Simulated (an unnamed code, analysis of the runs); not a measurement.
# Scatterers in a linear Na chain, part 3 of 5

Aim: how strongly do single defects scatter electrons in this chain?

unnamed code; DFT PBEsol, plane waves, PAW; relaxation of a chain's period (the session's first sound run).

So far. Step 3 (The perfect wire): At the computed energy nearest the Fermi level there are 1 channel a spin, and the thermal average gives 1.000 G₀. Step 4 (Relaxing the junction, defect one Na replaced by Ga): The largest force component on a free atom ends at 0.009 eV/Å, under the limit of 0.03. Ga ends nearest to Na at 3.06 Å and Na at 3.06 Å.

## Step 5: The open system, k-mesh 1×1×4, defect one Na replaced by Ga

This step: DFT PBEsol, plane waves, PAW; transmission of a junction in a chain (unnamed code).

The cell is now read as a scatterer between two semi-infinite leads, named by two sites one period apart. The scattering states in its self-consistent potential are matched to the leads' states at each energy. One point across is taken, as for a wire in vacuum.

input.yaml reads:

```yaml
crystal:
  lattice:
    - [7.5, 0.0, 0.0]
    - [0.0, 7.5, 0.0]
    - [0.0, 0.0, 39.6472061477]
  atoms:
    - { symbol: Na, position: [0.5, 0.5, 0.0] }
    - { symbol: Na, position: [0.5, 0.5, 0.084998016] }
    - { symbol: Na, position: [0.5, 0.5, 0.169996031] }
    - { symbol: Na, position: [0.5, 0.5, 0.254994047] }
    - { symbol: Na, position: [0.5, 0.5, 0.338398595] }
    - { symbol: Na, position: [0.5, 0.5, 0.4228819912] }
    - { symbol: Ga, position: [0.5, 0.5, 0.5] }
    - { symbol: Na, position: [0.5, 0.5, 0.5771180088] }
    - { symbol: Na, position: [0.5, 0.5, 0.661601405] }
    - { symbol: Na, position: [0.5, 0.5, 0.745005953] }
    - { symbol: Na, position: [0.5, 0.5, 0.830003969] }
    - { symbol: Na, position: [0.5, 0.5, 0.915001984] }
kpoints:
  mp_grid: { grid: [1, 1, 4] }
scf:
  occupations: { method: fermi_dirac, width: 0.05 }
hamiltonian:
  xc: pbesol
output:
  transmission:
    e_range: [-2, 2]
    de: 0.035
    kmesh: [1, 1]
    reduced_basis: true
    leads: [[11, 0]]
  dos: { projected: true, e_range: [-4, 3] }
  write_potential: true
  write_density: true
  volumetric_format: npy
  elf: true
```

Launch:

```console
dft run input.yaml --threads 4 --pin off --max-ram 8192MiB --backend cpu --events-out ev --progress --plain --runs-dir out
```

Numbers of over 12 decimals in the logs are rounded to 6 here.

The log of the run:

```text
[...]
Crystal: 12 atoms, lattice volume = 2230.155 Å³
Basis set: ecut = 420 eV, 43541 PW (Γ)
Bands: 68, of which v1, the nominal top of the filled ones, is band 56 counted from 1 (55 counted from 0)
Symmetry: 16 space group operations
[...]
k-points: 3 of 4
[...]
SCF iter   1: F=—  HF=-19969.885549 eV  |F-HF|=—  |Δ(HF+E_count)|=         —  Δρ=1.79e-3  dr2=1.59e0  ethr=1.77e-3  ⟨swp⟩=11.3  Hψ=915  notcnv=0  defer=2
[...]
SCF iter  11: F=-19969.812872 eV  HF=-19969.812872 eV  |F-HF|=5.46e-8  |Δ(HF+E_count)|=   2.24e-8  Δρ=4.25e-7  dr2=6.13e-8  ethr=8.93e-11  ⟨swp⟩=20.3  Hψ=695  notcnv=0
SCF 1 converged in 11 iterations: F = -19969.812872 eV  dr2 = 6.13e-8
[...]
transmission: 50 of 300 steps passed
transmission: 100 of 300 steps passed
[...]
transmission: 300 of 300 steps passed
WARN: The input density's exchange-correlation potential varies sharply where the density is thin. Do not read a vacuum level from v_tot or v_xc, or from such a field of the output density. On a cell that repeats whose density bears no net charge and no dipole along the vacuum's axis use v_es (v_loc + v_h of the components); under efield.dipole_correction with no amplitude use v_es + v_field, which holds any external [...]
SCF converged after 11 iterations
Free energy (F): -19969.812872 eV
[...]
Internal energy: -19969.726006 eV  (E = F + TS)
E sigma→0 (E₀):  -19969.769439 eV
Entropy (-TS):   -0.086866 eV (-7.239 meV/atom)
Fermi energy:    -2.073755 eV
[...]
--- Band table (eV) ---
  k-point 0: bands = [... 52 lower, -2.7583, -2.7045, -2.3678, -2.2842, -1.9150, -1.9150, -1.7899, -1.6621, ... 8 higher]
  k-point 1: bands = [... 52 lower, -2.7985, -2.6508, -2.4471, -2.1935, -1.9150, -1.9150, -1.8963, -1.5485, ... 8 higher]
  k-point 2: bands = [... 52 lower, -2.8299, -2.5906, -2.5194, -2.0958, -2.0034, -1.9150, -1.9150, -1.4342, ... 8 higher]
--- Transmission ---
  basis      : 497 plane waves across, 50 finite elements along
  points     : 1, standing for a mesh of 1 x 1
[...]
crystal 0  : Na1, at the sites [11, 0], period 3.3699 Å, over 23.59 Å; its Hamiltonian steps by up to 51.3 meV: too much for a lead, lay more layers or, if its atoms are ordered, name the step of that order
[...]
filled         : 5.8 meV under the level at which it is neutral
    channels       : 1.000000e0 a spin
[...]
junction   : crystal 0 to crystal 0, 1.68 to 37.96 Å
    transmission   : 7.848750e-1 a spin
    error estimate : 1.543809e-4 a spin from the reduction of the transverse basis, at the most 8.354564e-4 at -0.705000 eV
    conductance    : 1.0778e14 S/m² at 300 K (1.0775e14 on every other energy)
    error estimate : 0.0 % from the energy spacing and 0.0 % from band edges of the leads and from resonances (wavevectors taken as independent; lower de), 0.0 % from the reduction of the transverse basis, 1.5 % from the steps of its leads' Hamiltonians or their offsets (lay more layers), 0.1 % from the distance to neutral
    resistance     : 2.0184e-3 Ω µm² beyond half of each lead's own
```

The job ended after 17 s (4 threads of Intel Xeon Gold 6455B (Sapphire Rapids), shared host; peak memory 2.6 GiB).

This step gave:

```
energy at zero smearing                                      : -19969.7694 eV
transmission at the energy nearest the Fermi level, one spin : 0.7849
step of the lead's Hamiltonian                               : 51.3 meV
conductance of the junction                                  : 0.7825 G₀
```

Table of transmission, one spin by energy, zero at the Fermi level:

| energy (eV) | transmission, one spin |
| --- | --- |
| -2.00 | 0 |
| -1.90 | 0 |
| -1.79 | 0 |
| -1.69 | 0 |
| -1.58 | 0 |
| -1.48 | 0 |
| -1.37 | 0 |
| -1.23 | 0 |
| -1.12 | 0 |
| -1.02 | 0 |
| -0.92 | 0 |
| -0.81 | 0.469 |
| -0.70 | 0.665 |
| -0.60 | 0.733 |
| -0.49 | 0.730 |
| -0.39 | 0.726 |
| -0.28 | 0.746 |
| -0.18 | 0.774 |
| -0.07 | 0.788 |
| -0.01 | 0.785 |
| 0.07 | 0.773 |
| 0.17 | 0.747 |
| 0.28 | 0.718 |
| 0.38 | 0.696 |
| 0.48 | 0.681 |
| 0.59 | 0.670 |
| 0.69 | 0.662 |
| 0.80 | 0.652 |
| 0.91 | 0.641 |
| 1.01 | 0.629 |
| 1.11 | 0.617 |
| 1.22 | 0.607 |
| 1.36 | 0.596 |
| 1.47 | 0.588 |
| 1.57 | 0.578 |
| 1.68 | 0.563 |
| 1.78 | 0.538 |
| 1.89 | 0.495 |
| 1.99 | 0.406 |

The open channels of the lead, one spin by energy, zero at the Fermi level:

| energy (eV) | open channels of the lead, one spin |
| --- | --- |
| -0.985 | 0 |
| -0.810 | 1 |
| -0.600 | 1 |
| -0.390 | 1 |
| -0.215 | 1 |
| -0.005 | 1 |
| 0.205 | 1 |
| 0.415 | 1 |
| 0.590 | 1 |
| 0.800 | 1 |
| 1.010 | 1 |
| 1.185 | 1 |
| 1.395 | 1 |
| 1.605 | 1 |
| 1.815 | 1 |

Projected DOS an atom over height of the atomic layer and energy from the Fermi level. Layers: Na Na Na Na Na Na Ga Na Na Na Na Na (hydrogen named only where alone); broadened by a Gaussian of 0.15 eV, since few k-points sample the long cell.

Ten even steps from '_' (0.0 states/eV) to '@' (9.5 states/eV), each cell a mean:
```
________________________
________________________
________________________
________________________
____________++__________
____________@@__________
____________::__________
________..______..______
..........______........
........____..____......
____________..__________
________________________
________________________
________________________
________________________
________________________
________________________
________________________
________________________
________________________
________________________
________________________
```
Columns: height of the atomic layer (Å) from 0 to 36.3; rows upwards: energy from the Fermi level (eV) from -3.98 to 1.47.

Electrostatic potential energy in the ca plane at fractional y = 0.500, with atoms of Na and Ga within 0.2 Å of it. With pseudopotentials it is smooth inside the atoms' cores, unlike the true potential.

Ten even steps from '0' (-33 eV) to '9' (1 eV), each cell a mean:
```
99999999999999999999999999999999999999999999
99999999999999999999999999999999999999999999
99999999999999999999999999999999999999999999
99999999999999999999999999999999999999999999
99999999999999999999999999999999999999999999
99999999999999999999999999999999999999999999
88999999888999999888999998778999998889999998
67899988667899988767899986446899987678899987
03789985103789986202689862113689861026899872
01689873000689884000489852112589830005888850
02789874000689885000589852112689850006899860
36889987435889987535789974224799874357899875
78899998888899998878899987667899988788999988
99999999999999999989999998889999999899999999
99999999999999999999999999999999999999999999
99999999999999999999999999999999999999999999
99999999999999999999999999999999999999999999
99999999999999999999999999999999999999999999
99999999999999999999999999999999999999999999
99999999999999999999999999999999999999999999
```
Columns run along c (16.0 Å, from fractional 0.26 to 0.66 of the cell; values clipped at the 3rd and 97th percentile), rows up along a (7.5 Å). Atoms in or near the plane, at fractional coordinates: Na at (0.34, 0.50), Na at (0.42, 0.50), Ga at (0.50, 0.50), Na at (0.58, 0.50), Na at (0.66, 0.50).

Valence density in the ca plane at fractional y = 0.500, with atoms of Na and Ga within 0.2 Å of it. It is the smooth field of the valence electrons, not physical close to the nuclei.

Values in e/Å³, 11 rows by 16 columns, each cell a mean:
```
 0  0  0  0  0  0  0  0  0  0  0  0  0  0  0  0
 0  0  0  0  0  0  0  0  0  0  0  0  0  0  0  0
 0  0  0  0  0  0  0  0  0  0  0  0  0  0  0  0
 0  0  0  0  0  0  0  0  0  0  0  0  0  0  0  0
 2  0  0  3  0  0  3  1  0  3  1  0  2  1  0  1
 7  0  1 11  0  0 10  2  0 16  4  0  8  4  0  3
 1  0  0  1  0  0  1  0  0  1  0  0  1  0  0  0
 0  0  0  0  0  0  0  0  0  0  0  0  0  0  0  0
 0  0  0  0  0  0  0  0  0  0  0  0  0  0  0  0
 0  0  0  0  0  0  0  0  0  0  0  0  0  0  0  0
 0  0  0  0  0  0  0  0  0  0  0  0  0  0  0  0
```
Columns run along c (16.0 Å, from fractional 0.26 to 0.66 of the cell), rows up along a (7.5 Å). Atoms in or near the plane, at fractional coordinates: Na at (0.34, 0.50), Na at (0.42, 0.50), Ga at (0.50, 0.50), Na at (0.58, 0.50), Na at (0.66, 0.50).

ELF in the ca plane at fractional y = 0.500, with atoms of Na and Ga within 0.2 Å of it. It is the smooth field of the valence electrons, not physical close to the nuclei.

Values, 11 rows by 16 columns, each cell a mean:
```
0.46 0.56 0.69 0.76 0.75 0.59 0.36 0.18 0.03 0.00 0.00 0.08 0.25 0.45 0.67 0.77
0.65 0.75 0.83 0.86 0.86 0.72 0.45 0.28 0.10 0.01 0.02 0.18 0.34 0.56 0.80 0.87
0.61 0.89 0.84 0.69 0.90 0.82 0.38 0.41 0.35 0.12 0.18 0.44 0.34 0.54 0.90 0.82
0.11 0.77 0.36 0.08 0.57 0.58 0.06 0.23 0.69 0.34 0.48 0.62 0.08 0.14 0.83 0.26
0.34 0.42 0.19 0.46 0.25 0.29 0.44 0.23 0.71 0.25 0.42 0.52 0.37 0.27 0.46 0.23
0.42 0.30 0.28 0.45 0.24 0.25 0.46 0.31 0.67 0.18 0.33 0.48 0.42 0.38 0.32 0.34
0.23 0.51 0.17 0.32 0.30 0.35 0.30 0.18 0.74 0.30 0.46 0.56 0.25 0.18 0.57 0.16
0.22 0.85 0.52 0.19 0.71 0.69 0.11 0.30 0.62 0.31 0.42 0.60 0.13 0.25 0.88 0.43
0.69 0.87 0.87 0.82 0.91 0.81 0.45 0.39 0.25 0.06 0.11 0.35 0.38 0.60 0.89 0.88
0.59 0.69 0.79 0.83 0.82 0.68 0.42 0.24 0.07 0.00 0.01 0.13 0.30 0.52 0.76 0.84
0.43 0.53 0.66 0.74 0.73 0.57 0.35 0.17 0.02 0.00 0.00 0.07 0.25 0.43 0.65 0.75
```
Columns run along c (16.0 Å, from fractional 0.26 to 0.66 of the cell), rows up along a (7.5 Å). Atoms in or near the plane, at fractional coordinates: Na at (0.34, 0.50), Na at (0.42, 0.50), Ga at (0.50, 0.50), Na at (0.58, 0.50), Na at (0.66, 0.50).

By hand: the program gives 1.0778 × 10^14 S/m² over the cell's cross-section of 56.25 Å² = 5.625 × 10^-19 m², so one cell conducts 6.063 × 10^-5 S. Divided by G0 = 2e²/h = 7.748 × 10^-5 S this is 0.782 G0, a resistance of 16.5 kΩ.

The conductance is 0.782 G₀, with 1 channel a spin open in the lead. The lead's Hamiltonian steps by 51.3 meV, which the program calls too much for a lead.

## Step 6: Landauer integrals

This step: Landauer integrals over the computed T(E), interpolated linearly between its energies (analysis of the runs above).

Conductance and thermopower are moments of T(E) over the thermal window; sliding the window along E stands for a gate that leaves T(E) rigid.

This step gave:

```
conductance at 300 K, interpolated from T(E) : 0.7823 G₀
thermopower at 300 K                         : 0.9905 μV/K
Lorenz number over L0                        : 0.9922
```

T(E) held rigid; rough near sharp steps of T(E). Table of conductance at 300 K by shift of the leads' level:

| shift of the leads' level (eV) | conductance at 300 K (G₀) |
| --- | --- |
| -0.95 | 0.00465 |
| -0.90 | 0.0304 |
| -0.80 | 0.399 |
| -0.75 | 0.572 |
| -0.65 | 0.703 |
| -0.60 | 0.725 |
| -0.55 | 0.732 |
| -0.45 | 0.727 |
| -0.40 | 0.728 |
| -0.30 | 0.744 |
| -0.25 | 0.756 |
| -0.20 | 0.768 |
| -0.10 | 0.784 |
| -0.05 | 0.786 |
| 0.05 | 0.775 |
| 0.10 | 0.764 |
| 0.15 | 0.752 |
| 0.25 | 0.725 |
| 0.30 | 0.713 |
| 0.40 | 0.693 |
| 0.45 | 0.686 |
| 0.55 | 0.674 |
| 0.60 | 0.670 |
| 0.65 | 0.666 |
| 0.75 | 0.657 |
| 0.80 | 0.652 |
| 0.90 | 0.641 |
| 0.95 | 0.636 |
| 1.00 | 0.630 |
| 1.10 | 0.619 |
| 1.15 | 0.614 |
| 1.25 | 0.605 |
| 1.30 | 0.601 |
| 1.35 | 0.597 |
| 1.45 | 0.589 |
| 1.50 | 0.585 |
| 1.60 | 0.574 |
| 1.65 | 0.567 |

T(E) held rigid; rough near sharp steps of T(E). Table of thermopower at 300 K by shift of the leads' level:

| shift of the leads' level (eV) | thermopower at 300 K (μV/K) |
| --- | --- |
| -0.95 | -490 |
| -0.85 | -180 |
| -0.75 | -31.7 |
| -0.70 | -14.7 |
| -0.60 | -2.96 |
| -0.50 | 0.426 |
| -0.40 | -0.629 |
| -0.30 | -2.19 |
| -0.25 | -2.37 |
| -0.15 | -1.51 |
| -0.05 | 0.166 |
| 0.05 | 1.69 |
| 0.15 | 2.52 |
| 0.20 | 2.63 |
| 0.30 | 2.36 |
| 0.40 | 1.77 |
| 0.50 | 1.23 |
| 0.55 | 1.05 |
| 0.65 | 0.930 |
| 0.75 | 1.03 |
| 0.85 | 1.20 |
| 0.95 | 1.32 |
| 1.00 | 1.33 |
| 1.10 | 1.25 |
| 1.20 | 1.09 |
| 1.30 | 0.950 |
| 1.40 | 0.937 |
| 1.45 | 1.01 |
| 1.55 | 1.39 |
| 1.65 | 2.18 |

The two levels move by half the bias each and T(E) is held rigid. Table of current from the zero-bias T(E) by bias:

| bias (V) | current from the zero-bias T(E) (μA) |
| --- | --- |
| 0.000 | 0 |
| 0.100 | 6.06 |
| 0.200 | 12.1 |
| 0.300 | 18.0 |
| 0.400 | 23.9 |
| 0.500 | 29.7 |
| 0.600 | 35.4 |
| 0.700 | 41.0 |
| 0.800 | 46.5 |
| 0.900 | 52.0 |
| 1.000 | 57.5 |
| 1.100 | 62.9 |
| 1.200 | 68.4 |
| 1.300 | 73.7 |
| 1.400 | 78.9 |
| 1.500 | 83.9 |
| 1.600 | 88.4 |
| 1.700 | 91.9 |
| 1.800 | 94.7 |
| 1.900 | 97.3 |
| 2.000 | 99.7 |

By hand, Mott's formula: S = −(π²k²T/3e) d ln T/dE, and π²k²T/3e = 7.33 μV/K × eV at 300 K. The computed T is 0.788 at -0.075 eV and 0.773 at +0.065 eV, so d ln T/dE ≈ -0.131 per eV and S ≈ 0.960 μV/K, against 0.990 from the integrals.

The thermopower is 0.990 μV/K. The Lorenz ratio is 0.99, where the Wiedemann-Franz law gives 1. Moving the level by up to 0.1 eV either way gives -0.70 to 2.2 μV/K.

[end of part 3 of 5]

[Logs are printed without paths, hosts, clocks, repeated set-up lines and the standing remarks that a program may print on its own settings, such as how far it seeks lower states.]

[Hosts, paths, dates, database ids (printed as entryN), source tags and the programs' standing remarks are cut or masked in the printed files.]
